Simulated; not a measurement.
# Electron–phonon scattering in NiPtW in the AlB2 type

Aim: how strongly do electrons couple to phonons in NiPtW in the AlB2 type, and what resistivity does that give?

Main program and level: unnamed code; DFT LDA, scalar-relativistic, plane waves, PAW; PAW set soft_1.

This is a report of a sequence of runs, with most program output left out.

The structure was built from a prototype and need not be the compound's stable phase.

### Step 1. Set-up

Symmetry: P-6m2, No. 187, hexagonal system. Conventional cell: a = 3.580 Å, b = 3.580 Å, c = 3.760 Å, α = 90.00°, β = 90.00°, γ = 120.00°. W has 6 Pt at 2.79 Å and 6 Ni at 2.79 Å nearest. Nearest to Pt lie 3 Ni at 2.07 Å and 6 W at 2.79 Å. Nearest to Ni lie 3 Pt at 2.07 Å and 6 W at 2.79 Å. Farther neighbours are not listed.

### Step 2. Rough relaxation

Large forces or a large pressure at the start call for a first relaxation with loose thresholds.

The input, input.yaml:

```yaml
crystal:
  lattice:
    - [3.5805, 0.0, 0.0]
    - [-1.79025, 3.1008, 0.0]
    - [0.0, 0.0, 3.75953]
  atoms:
    - { symbol: W, position: [0.0, 0.0, 0.0] }
    - { symbol: Pt, position: [0.33333333, 0.66666667, 0.5] }
    - { symbol: Ni, position: [0.66666667, 0.33333333, 0.5] }
kpoints:
  mp_grid: { grid: [6, 6, 6] }
hamiltonian:
  xc: lda
  pseudopotentials: { kind: paw, paw: { folder: soft_1 }, xc_functional: pbe }
scf:
  occupations: { method: gaussian, width: 0.1 }
output:
  forces: true
  stress: true
  eigenvalues: true
relax:
  adjacent_minimum: "off"
  f_tol: 0.05
  max_steps: 80
  cell: { stress_tol: 0.5 }
```

On the command line:

```bash
> dft run input.yaml --threads 4 --pin off --max-ram 12288MiB --backend cpu --events-out ev --progress --plain --runs-dir out
```

Run time: 19 s. Hardware: 4 threads of Arm Neoverse V1, shared host; peak memory 0.41 GiB; 67 s of CPU time.

This run has no spin polarisation, although Ni can carry a moment.

The steps of the relaxation:

| step | energy less that of the first step (eV) | largest force component (eV/Å) | pressure (GPa) | volume (Å³) |
| --- | --- | --- | --- | --- |
| 1 | 0.0000 | 0.0000 | 36.92 | 41.74 |
| 2 | -1.2398 | 0.0000 | 4.76 | 44.81 |
| 3 | -1.9347 | 0.0000 | 0.49 | 44.35 |
| 4 | -2.6121 | 0.0000 | -1.06 | 43.44 |
| 5 | -3.2828 | 0.0000 | -0.91 | 42.27 |
| 6 | -3.9251 | 0.0000 | 0.81 | 40.95 |
| 7 | -4.5322 | 0.0000 | 3.84 | 39.62 |
| 8 | -4.7825 | 0.0000 | 10.80 | 38.44 |
| 9 | -4.8213 | 0.0000 | -0.18 | 39.57 |
| 10 | -4.8215 | 0.0000 | 0.04 | 39.55 |
| 11* | -4.9064 | 0.0000 | 3.38 | 39.55 |
| 12 | -4.9139 | 0.0000 | 0.25 | 39.94 |
| 13 | -4.9141 | 0.0000 | 0.01 | 39.97 |
| 14* | -4.9143 | 0.0000 | 0.01 | 39.97 |

Relaxation steps marked * repeat the geometry before them on a plane-wave basis chosen anew for their cell, so energy and pressure can jump there.

Forces are held to the 12 operations that the run works with; a distortion that breaks them can't arise in this run.

| cell as run | before | after | change |
| --- | --- | --- | --- |
| a (Å) | 3.580 | 4.212 | +17.6 % |
| b (Å) | 3.580 | 4.212 | +17.6 % |
| c (Å) | 3.760 | 2.601 | -30.8 % |
| volume (Å³/atom) | 13.91 | 13.32 | -4.2 % |

The relaxed structure:

```xyz
3
Lattice="4.2122 0.0000 0.0000 -2.1061 3.6478 0.0000 0.0000 0.0000 2.6012" Properties=species:S:1:pos:R:3 pbc="T T T"
W     0.0000    0.0000    0.0000
Pt    0.0000    2.4319    1.3006
Ni    2.1061    1.2159    1.3006
```

Numbers from this step:

| Item | Value |
| --- | --- |
| pressure | 0.01342 GPa |
| volume per atom | 13.32 Å³/atom |
| metallic on mesh | yes |
| gap on the k-mesh | 0 eV |

The largest force is now zero by symmetry and the largest stress component 0.030 GPa.

### Step 3. Relaxation

The structure is brought to rest under this functional.

input.yaml, the sections that differ from step 2:

```yaml
crystal:
  lattice:
    - [4.2121519698, 0.0, 0.0]
    - [-2.1060759849, 3.6478306105, 0.0]
    - [0.0, 0.0, 2.6011871743]
  atoms:
    - { symbol: W, position: [0.0, 0.0, 0.0] }
    - { symbol: Pt, position: [0.3333333333, 0.6666666667, 0.5] }
    - { symbol: Ni, position: [0.6666666667, 0.3333333333, 0.5] }
kpoints:
  mp_grid: { grid: [9, 9, 12] }
relax:
  adjacent_minimum: "off"
  f_tol: 0.005
  max_steps: 80
  cell: { stress_tol: 0.05 }
# hamiltonian, scf, output: as in step 2
```

Run time: 19 s. Hardware: 4 threads; peak memory 0.49 GiB; 71 s of CPU time.

Relaxation path:

| step | energy less that of the first step (eV) | largest force component (eV/Å) | pressure (GPa) | volume (Å³) |
| --- | --- | --- | --- | --- |
| 1 | 0.0000 | 0.0000 | 0.37 | 39.97 |
| 2 | -0.0022 | 0.0000 | -0.78 | 40.11 |
| 3 | -0.0034 | 0.0000 | 0.14 | 39.99 |
| 4 | -0.0034 | 0.0000 | -0.06 | 40.02 |
| 5 | -0.0034 | 0.0000 | 0.00 | 40.01 |
| 6 | -0.0034 | 0.0000 | 0.00 | 40.01 |

The log counts 1 steps on a newly chosen plane-wave basis, not all of them marked here; energy and pressure can jump at such steps.

| conventional cell, symmetrised | before | after | change |
| --- | --- | --- | --- |
| a (Å) | 4.212 | 4.201 | -0.3 % |
| b (Å) | 4.212 | 4.201 | -0.3 % |
| c (Å) | 2.601 | 2.617 | +0.6 % |
| volume (Å³/atom) | 13.32 | 13.34 | +0.1 % |

Final coordinates:

```xyz
3
Lattice="4.2015 0.0000 0.0000 -2.1007 3.6386 0.0000 0.0000 0.0000 2.6170" Properties=species:S:1:pos:R:3 pbc="T T T"
W     0.0000    0.0000    0.0000
Pt    0.0000    2.4257    1.3085
Ni    2.1007    1.2129    1.3085
```

Numbers from this step:

* pressure: 3.25e-5 GPa
* volume per atom: 13.34 Å³/atom

The largest force is now zero by symmetry and the largest stress component 0.0014 GPa.

### Step 4. Relaxing tightly for phonons

No force is left; the cell is relaxed once more with another smearing and tight thresholds.

input.yaml, the sections that differ from step 3:

```yaml
crystal:
  lattice:
    - [4.2014669913, 0.0, 0.0]
    - [-2.1007334957, 3.6385771476, 0.0]
    - [0.0, 0.0, 2.6170345383]
  atoms:
    - { symbol: W, position: [0.0, 0.0, 0.0] }
    - { symbol: Pt, position: [0.3333333333, 0.6666666667, 0.5] }
    - { symbol: Ni, position: [0.6666666667, 0.3333333333, 0.5] }
scf:
  occupations: { method: methfessel_paxton, width: 0.2 }
relax:
  adjacent_minimum: "off"
  f_tol: 0.001
  max_steps: 60
  cell: { stress_tol: 0.01 }
# kpoints, hamiltonian, output: as in step 3
```

Run time: 12 s. Hardware: 4 threads; peak memory 0.48 GiB.

Little changed from the start: no atom moved by 0.005 Å and no cell edge by 0.1 %.

Numbers from this step:

```
pressure        : -2.90e-4 GPa
volume per atom : 13.33 Å³/atom
```

The largest force is now zero by symmetry and the largest stress component 3.2e-4 GPa, small enough for phonons.

### Step 5. Lattice stability: q 2×2×2, k 4×4×6

Couplings are defined for a stable lattice alone, so phonons come first.

The input, input.yaml:

```yaml
crystal:
  lattice:
    - [4.2014956907, 0.0, 0.0]
    - [-2.1007478454, 3.638602002, 0.0]
    - [0.0, 0.0, 2.6165954085]
  atoms:
    - { symbol: W, position: [0.0, 0.0, 0.0] }
    - { symbol: Pt, position: [0.3333333333, 0.6666666667, 0.5] }
    - { symbol: Ni, position: [0.6666666667, 0.3333333333, 0.5] }
kpoints:
  mp_grid: { grid: [4, 4, 6] }
hamiltonian:
  xc: lda
  pseudopotentials: { kind: paw, paw: { folder: soft_1 }, xc_functional: pbe }
scf:
  occupations: { method: methfessel_paxton, width: 0.2 }
output:
  eigenvalues: true
phonons:
  method: dfpt
  qmesh: [2, 2, 2]
  temperatures: { t_max: 1000, t_step: 50 }
  qpath:
    path:
      - [[0.0, 0.0, 0.0], [0.5, 0.0, 0.0], [0.33333333, 0.33333333, 0.0], [0.0, 0.0, 0.0], [0.0, 0.0, 0.5], [0.5, 0.0, 0.5], [0.33333333, 0.33333333, 0.5], [0.0, 0.0, 0.5]]
      - [[0.5, 0.0, 0.5], [0.5, 0.0, 0.0]]
      - [[0.33333333, 0.33333333, 0.5], [0.33333333, 0.33333333, 0.0]]
    npoints: 10
```

It took 34 s on 4 threads; peak memory 0.54 GiB; 2.1 min of CPU time.

Numbers from this step:

- zero point energy: 0.09270 eV/cell
- share of imaginary modes in the plain interpolation between solved wavevectors: 0
- highest frequency, solved or plainly interpolated: 305.8 cm⁻¹
- Debye temperature (second moment): 338 K

Solved on the 2×2×2 mesh alone; all other wavevectors are interpolated. The phonon branches at the labelled points (cm⁻¹):

| point | branch 1 | branch 2 | branch 3 | branch 4 | branch 5 | branch 6 | branch 7 | branch 8 | branch 9 |
| --- | --- | --- | --- | --- | --- | --- | --- | --- | --- |
| Γ | 0 | 0 | 0 | 102 | 130 | 144 | 144 | 278 | 278 |
| halfway | 47 | 49 | 94 | 100 | 120 | 137 | 146 | 276 | 288 |
| M | 71 | 74 | 87 | 101 | 129 | 129 | 162 | 273 | 296 |
| halfway | 77 | 79 | 86 | 99 | 116 | 128 | 175 | 269 | 299 |
| K | 82 | 86 | 89 | 94 | 107 | 125 | 185 | 265 | 302 |
| halfway | 54 | 57 | 92 | 106 | 116 | 135 | 151 | 274 | 291 |
| Γ | 0 | 0 | 0 | 102 | 130 | 144 | 144 | 278 | 278 |
| halfway | 66 | 66 | 128 | 138 | 138 | 157 | 181 | 283 | 283 |
| A | 112 | 112 | 114 | 114 | 173 | 187 | 235 | 288 | 288 |
| halfway | 102 | 112 | 122 | 136 | 180 | 187 | 238 | 284 | 294 |
| L | 93 | 109 | 129 | 158 | 186 | 187 | 240 | 279 | 299 |
| halfway | 92 | 112 | 126 | 165 | 186 | 188 | 240 | 273 | 303 |
| H | 91 | 116 | 122 | 172 | 184 | 189 | 240 | 269 | 306 |
| halfway | 100 | 112 | 122 | 142 | 181 | 187 | 238 | 282 | 296 |
| A | 112 | 112 | 114 | 114 | 173 | 187 | 235 | 288 | 288 |
| jump to L | 93 | 109 | 129 | 158 | 186 | 187 | 240 | 279 | 299 |
| halfway | 83 | 109 | 128 | 139 | 151 | 163 | 186 | 276 | 298 |
| M | 71 | 74 | 87 | 101 | 129 | 129 | 162 | 273 | 296 |
| jump to H | 91 | 116 | 122 | 172 | 184 | 189 | 240 | 269 | 306 |
| halfway | 89 | 109 | 112 | 147 | 149 | 180 | 185 | 267 | 304 |
| K | 82 | 86 | 89 | 94 | 107 | 125 | 185 | 265 | 302 |

Lowest modes at the softest wavevector of the mesh. Modes at q = (0.500, 0.500, 0.000), with each element's share of the kinetic energy:

| mode | frequency (cm⁻¹) | W % | Pt % | Ni % |
| --- | --- | --- | --- | --- |
| 1 | 71.3 | 40 | 50 | 10 |
| 2 | 74.0 | 27 | 54 | 20 |
| 3 | 87.4 | 4 | 36 | 60 |
| 4 | 101.2 | 70 | 10 | 20 |
| 5 | 128.6 | 82 | 15 | 3 |
| 6 | 129.2 | 59 | 26 | 15 |

Displacements in mode 1 (71.3 cm⁻¹), the largest set to 1, in the home cell:
```
W1  -0.53 -0.92  0.00
Pt2 -0.58 -1.00  0.00
Ni3  0.47  0.81  0.00
```

Displacements in mode 5 (128.6 cm⁻¹), the largest set to 1, in the home cell:
```
W1   1.00 -0.58  0.00
Pt2 -0.42  0.24  0.00
Ni3 -0.32  0.19  0.00
```

Among the solved wavevectors the lowest mode, translations apart, is 71.3 cm⁻¹, so these are real on this k mesh.

### Step 6. Electron–phonon run: q 2×2×2, k 4×4×6, scattering 8×8×12

The cheapest meshes give a first estimate and the cost of a run.

Edit input.yaml of step 5 so:

```diff
@@ -28 +28,6 @@
     npoints: 10
+  electrical_resistivity:
+    mesh: [8, 8, 12]
+    temperatures: [20.0, 50.0, 77.0, 100.0, 150.0, 200.0, 300.0, 400.0, 600.0, 800.0]
+  superconductivity: { mesh: [8, 8, 12], eliashberg_equations: false }
+  electron_occupations: "off"
```

Run time: 91 s. Hardware: 4 threads; peak memory 0.72 GiB; 5.5 min of CPU time.

Numbers from this step:

| Item | Value |
| --- | --- |
| resistivity at 300 K | 15.44 μΩ cm, mean of the axes |
| coupling constant λ | 0.3462 |
| density of states at the Fermi level | 0.8681 states/eV a spin and cell |
| log mean phonon energy ħω_log | 14.83 meV |
| transport coupling constant λ_tr | 0.3855, 0.3855, 0.4359 (xx, yy, zz) |
| Drude plasma energy | 4.622, 4.622, 8.688 eV (xx, yy, zz) |
| resistivity times mean free path | 12.57, 12.57, 4.589 × 10⁻¹⁶ Ω m² (xx, yy, zz) |
| second-moment phonon energy ħω₂ | 17.01 meV |

Resistivity, by row:

| T (K) | ρ_xx (μΩ cm) | ρ_yy | ρ_zz | ρ by Ziman's lowest order, mean | ρ by relaxation times, mean | within 2 % of the coarser mesh |
| --- | --- | --- | --- | --- | --- | --- |
| 20 | 0.03497 | 0.03497 | 0.005875 | 0.04864 | 0.02831 | no |
| 50 | 1.26 | 1.26 | 0.2791 | 1.174 | 0.9412 | no |
| 77 | 3.348 | 3.348 | 0.8452 | 2.818 | 2.527 | no |
| 100 | 5.224 | 5.224 | 1.397 | 4.281 | 3.971 | no |
| 150 | 9.179 | 9.179 | 2.578 | 7.399 | 7.025 | no |
| 200 | 12.95 | 12.95 | 3.705 | 10.42 | 9.943 | no |
| 300 | 20.21 | 20.21 | 5.894 | 16.29 | 15.56 | no |
| 400 | 27.27 | 27.27 | 8.076 | 22.12 | 21.04 | no |
| 600 | 41.13 | 41.13 | 12.53 | 34.02 | 31.85 | no |
| 800 | 54.81 | 54.81 | 17.15 | 46.44 | 42.57 | no |

By its own test the run is not converged in the mesh. λ = 0.346 and 15.4 μΩ cm at 300 K. The run's own test puts 149 % between its two finest meshes on the component of the resistivity at 300 K that moves most, so it is not converged. By the run's own test λ moves by 15 % between its two finest scattering meshes.

### Step 7. Coupling and resistivity: q 3×3×3, k 6×6×9, scattering 12×12×12

The next rung changes the q mesh, which sets the reach of the force constants and couplings; the k mesh of the density and its response; the scattering mesh, which samples the Fermi surface; the phonon self-energy between the q points, now taken in.

Edit input.yaml of step 6 so:

```diff
@@ -10,3 +10,3 @@
 kpoints:
-  mp_grid: { grid: [4, 4, 6] }
+  mp_grid: { grid: [6, 6, 9] }
 hamiltonian:
@@ -20,3 +20,3 @@
   method: dfpt
-  qmesh: [2, 2, 2]
+  qmesh: [3, 3, 3]
   temperatures: { t_max: 1000, t_step: 50 }
@@ -29,5 +29,4 @@
   electrical_resistivity:
-    mesh: [8, 8, 12]
+    mesh: [12, 12, 12]
     temperatures: [20.0, 50.0, 77.0, 100.0, 150.0, 200.0, 300.0, 400.0, 600.0, 800.0]
-  superconductivity: { mesh: [8, 8, 12], eliashberg_equations: false }
-  electron_occupations: "off"
+  superconductivity: { mesh: [12, 12, 12] }
```

It took 13 min on 4 threads; peak memory 5.8 GiB; 52 min of CPU time.

This step gave:

- zero point energy: 0.09310 eV/cell
- highest frequency, solved or plainly interpolated: 305 cm⁻¹
- Debye temperature (second moment): 341 K
- resistivity at 300 K: 14.8 μΩ cm, mean of the axes
- coupling constant λ: 0.3835
- density of states at the Fermi level: 0.9289 states/eV a spin and cell
- log mean phonon energy ħω_log: 13.61 meV
- transport coupling constant λ_tr: 0.4339, 0.4339, 0.4632 (xx, yy, zz)
- Drude plasma energy: 5.038, 5.038, 8.589 eV (xx, yy, zz)
- resistivity times mean free path: 10.57, 10.57, 4.737 × 10⁻¹⁶ Ω m² (xx, yy, zz)
- second-moment phonon energy ħω₂: 16.52 meV

The run reports squared frequencies that differ by up to 27 % between the solve mesh and the fine mesh. By its own test the run is not converged in the mesh. λ = 0.384 and 14.8 μΩ cm at 300 K, against 0.346 and 15.4 in the run with q 2×2×2, k 4×4×6, scattering 8×8×12 (+10.8 % and -4.1 %). The run's own test puts 86 % between its two finest meshes on the component of the resistivity at 300 K that moves most, more than that change.

### Step 8. Coupling and resistivity: scattering mesh 18×18×20

The next rung changes the scattering mesh, which samples the Fermi surface.

Edit input.yaml of step 7 so:

```diff
@@ -29,4 +29,4 @@
   electrical_resistivity:
-    mesh: [12, 12, 12]
+    mesh: [18, 18, 20]
     temperatures: [20.0, 50.0, 77.0, 100.0, 150.0, 200.0, 300.0, 400.0, 600.0, 800.0]
-  superconductivity: { mesh: [12, 12, 12] }
+  superconductivity: { mesh: [18, 18, 20] }
```

It took 17 min on 4 threads; peak memory 5.8 GiB; 65 min of CPU time.

Numbers from this step:

| Property | Result |
| --- | --- |
| resistivity at 300 K | 15.41 μΩ cm, mean of the axes |
| coupling constant λ | 0.3867 |
| density of states at the Fermi level | 0.9249 states/eV a spin and cell |
| log mean phonon energy ħω_log | 13.72 meV |
| transport coupling constant λ_tr | 0.4471, 0.4471, 0.4761 (xx, yy, zz) |
| Drude plasma energy | 5.072, 5.072, 7.961 eV (xx, yy, zz) |
| resistivity times mean free path | 10.36, 10.36, 5.093 × 10⁻¹⁶ Ω m² (xx, yy, zz) |
| second-moment phonon energy ħω₂ | 16.48 meV |

[end of part 1 of 2]

[Logs are printed without paths, hosts, clocks, repeated set-up lines and the standing remarks that a program may print on its own settings, such as how far it seeks lower states.]

[Hosts, paths, dates, database ids (printed as entryN), source tags and the programs' standing remarks are cut or masked in the printed files.]
